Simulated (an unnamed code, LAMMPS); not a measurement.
# Glassy 82SiO2-11Al2O3-4ZnO-4MgO (mol %) (88 atoms) in motion, part 2 of 2

How do the atoms of glassy 82SiO2-11Al2O3-4ZnO-4MgO (mol %) (88 atoms) move, and what local order do they keep?

unnamed code; Kohn-Sham DFT, PBE, PAW (set soft_2), plane waves.

The cell: 23 Si, 6 Al, 1 Zn, 1 Mg and 57 O. The quench rate of 6 K/ps far exceeds what a furnace or splat quench reaches. The network of bonds at the start is that of the classical potential that made the cell. The Brillouin zone is sampled at Γ only, in a cell whose shortest periodic width is 11 Å.

So far, density (g/cm³): step 5 (distances and neighbours late in the run) 2.58.

### 6. Single point at the last frame (continued)

Intrinsic-atomic-orbital charges by element and coordination:

```csv
element,coordination,atoms,mean charge (e),spread,least,most
Al,all,6,1.35,0.0204,1.32,1.38
Al,4,5,1.35,0.0222,1.32,1.38
Al,5,1,1.34,0,1.34,1.34
Mg,all,1,1.68,0,1.68,1.68
O,all,57,-0.899,0.0494,-1.13,-0.845
O,2,46,-0.894,0.048,-1.13,-0.845
O,3,11,-0.919,0.0498,-1.04,-0.851
Si,all,23,1.74,0.0362,1.66,1.79
Si,4,22,1.74,0.0326,1.67,1.79
Si,5,1,1.66,0,1.66,1.66
Zn,all,1,1.50,0,1.50,1.50
```

Density of states as counts of states in windows of 1 eV (from the Fermi level), total and the larger projections:

```csv
from (eV),to (eV),total,O p,Si p
-10,-9,17.1,12.2,1.9
-9,-8,28.0,20.8,4.2
-8,-7,31.5,22.8,4.1
-7,-6,39.5,27.8,3.4
-6,-5,55.0,47.1,2.9
-5,-4,60.4,55.4,1.8
-4,-3,62.1,58.3,1.1
-3,-2,30.9,29.4,0.4
-2,-1,5.1,4.8,0.1
-1,1,0.0,0.0,0.0
1,2,2.0,0.1,0.1
2,3,0.5,0.1,0.1
3,4,9.4,1.3,1.4
4,5,16.0,2.2,4.1
```

Between -26 and -10 eV lie 136 more states.

The levels nearest the highest filled one (over half full), pooled over k-points and spins:

```csv
level less the highest filled one (eV),occupation
-0.314,2
-0.261,2
-0.211,2
-0.188,2
-0.162,2
0,2
3.60,0
4.86,0
5.20,0
5.37,0
5.62,0
5.69,0
```

Valence density in the ab plane at fractional z = 0.464, with atoms of Si and Al and Mg and O within 0.2 Å of it. It is the smooth field of the valence electrons, not physical close to the nuclei.

Ten steps, logarithmic in the rise over the least value, from '0' (0 e/Å³) to '9' (17 e/Å³), each cell a mean:
```
100136775200000001000011100001
000013553100000011111000000000
000001111000000012332100000000
000000000000000124664200001111
000000000000000124665200001111
100000036520000013443100011221
222210169961000001221100112222
345421158851000001111112222112
356521013310000001111233332212
244321000000000011211234432111
112211100000000011211222221000
001233210000000001112221100000
002455310000000000123443100000
012566420000000000125775200000
002355311112210000025775210000
000122111123321000013443100000
000000000123321000001111000000
000000000012211010000000000000
000000000011100011000000000000
000000000001100111000001110000
000000000001111221000123321000
211011211000011222100245532112
321123443100001221101245532123
221135775200000111000123321112
```
Columns run along a (10.5 Å), rows up along b (10.5 Å). Atoms in or near the plane, at fractional coordinates: Si at (0.66, 0.59), Al at (0.47, 0.20), Mg at (0.29, 0.71), O at (0.22, 0.99), O at (0.72, 0.41).

Electrostatic potential energy in the ab plane at fractional z = 0.464, with atoms of Si and Al and Mg and O within 0.2 Å of it. With pseudopotentials it is smooth inside the atoms' cores, unlike the true potential.

Ten even steps from '0' (-38 eV) to '9' (10 eV), each cell a mean:
```
999983004999999987788999999999
999998558999999887678999999999
999999999999999887678999999999
999999999999999986226999999999
999999887788999995115999999889
899998752258999998668999987556
789998610027899999988999873002
655798620037999998766788861001
642588865578999997410367774114
876788888889999986100056687777
998888899999999997300168899989
998777899999999998754689999999
998644799999999999887568999999
999512699999999999984004999999
999855899999999999984004899999
999999999998899999998558999999
999999999998877889999999999999
999999999998655568999999999999
999999999997577658999999999999
999999999987567658999999999999
999999999998755679999998888899
999988889999888899999974567899
899987668999999999999963467899
999983005999999999889987788999
```
Columns run along a (10.5 Å; values clipped at the 3rd and 97th percentile), rows up along b (10.5 Å). Atoms in or near the plane, at fractional coordinates: Si at (0.66, 0.59), Al at (0.47, 0.20), Mg at (0.29, 0.71), O at (0.22, 0.99), O at (0.72, 0.41).

Mean intrinsic-atomic-orbital charges: Al +1.35, Mg +1.68, O -0.90, Si +1.74, Zn +1.50 e.

The surroundings of O40, which has 3 bonded neighbours where the commonest count for O is 2, nearest first, numbered as they follow in the input and with coordinates relative to it.

```csv
atom,x,y,z,distance (Å),bonds,intrinsic-atomic-orbital charge (e),Fx,Fy,Fz (eV/Å)
O40,0.00,0.00,0.00,0.00,3,-0.90,1.46,-1.93,0.87
Si12,-1.52,0.46,-0.20,1.60,4,1.73,-0.79,4.37,0.15
Si10,0.70,-1.46,0.51,1.70,4,1.68,0.15,-0.80,-1.50
Mg31,2.29,0.69,-0.37,2.42,4,1.68,-0.14,0.16,-0.57
O64,-1.50,1.97,0.57,2.54,2,-0.89,-0.96,-2.39,-0.94
O69,2.07,-0.94,1.20,2.57,3,-0.95,0.62,0.14,-0.49
O80,0.87,-2.26,-0.92,2.59,2,-0.90,0.36,-0.18,0.95
O32,-1.71,0.91,-1.74,2.60,2,-0.91,0.66,-1.90,-0.64
O39,-0.34,-2.34,1.40,2.75,2,-0.87,0.65,1.43,-0.52
O71,-2.83,-0.40,0.21,2.87,2,-0.86,2.06,0.59,1.32
O87,0.09,1.66,2.49,3.00,2,-0.89,2.88,-0.53,1.96
O35,0.08,-0.49,-3.17,3.21,2,-0.87,0.55,-0.24,-0.91
Si19,-1.49,-0.37,-2.91,3.29,4,1.67,-1.64,4.40,-1.50
Si8,-1.27,2.32,2.13,3.40,4,1.76,-0.86,0.60,-1.89
```

The column of bonds counts only the pairs O-Si within 2.16 Å, O-Al within 2.38 Å, O-Mg within 2.42 Å, O-Zn within 2.43 Å; other neighbours, such as metal atoms beside each other in a compound, aren't counted, and periodic images can show an atom twice.

### 7. Summary of results

| Quantity | Value |
| --- | --- |
| mean temperature, second half | 580.7 K |
| temperature swing, second half | 39.62 K |
| free energy per atom | -630.9307 eV/atom |
| pressure | 1.985 GPa |
| r.m.s. force component | 1.31 eV/Å |
| gap (highest filled to lowest empty level) | 3.597 eV |
| wall time of the 3 DFT runs | 36 min |

What this shows: Over the second half of 330 fs the temperature averages 581 K with swings of 40 K r.m.s. The count of bonds goes from 123 in the first frame to 125 in the last, by one set of cutoffs: 2 pairs passed out of them and 4 came within. The run spans 0.33 ps, too short for its means to be equilibrium values. With the cutoffs above, 83 % of Al atoms have 4, all Mg atoms have 4, 81 % of O atoms have 2 and 96 % of Si atoms have 4 bonded neighbours. Counting bonds to Si and Al alone, not to Zn, 86 % of the oxygens join two of these atoms and 4 % one; 10 % join three. Between filled and empty levels lie 3.60 eV (at Γ alone); a semilocal functional tends to put such gaps too low. In a disordered cell it changes from sample to sample, and tail or defect levels can set it.

Caveats: The starting topology of bonds comes from the classical model; in DFT 2 of its 123 bonded pairs passed out of the cutoffs and 4 came within them. The pressure of 2.0 GPa is that of one thermal frame at a volume set beforehand, without the kinetic term.

Wall times in the study that this comes from, which may hold more runs than are used here (MgAl6ZnSi23O57, 88 atoms), on shared hosts:

| program | run | level | k-mesh | cutoff | hardware | wall time |
| --- | --- | --- | --- | --- | --- | --- |
| unnamed code | SCF | PBE | 1×1×1 | 420 eV | 4 threads of Intel Xeon Platinum 8375C at 2.90GHz (Ice Lake) | 11 s |
| unnamed code | dynamics of 330 steps | PBE | 1×1×1 | 420 eV | 4 threads of Intel Xeon Platinum 8375C at 2.90GHz (Ice Lake) | 35 min |
| unnamed code | SCF and DOS | PBE | 1×1×1 | 420 eV | 4 threads of Intel Xeon Platinum 8375C at 2.90GHz (Ice Lake) | 15 s |

[Logs are printed without paths, hosts, clocks, repeated set-up lines and the standing remarks that a program may print on its own settings, such as how far it seeks lower states.]

[Hosts, paths, dates, database ids (printed as entryN), source tags and the programs' standing remarks are cut or masked in the printed files.]
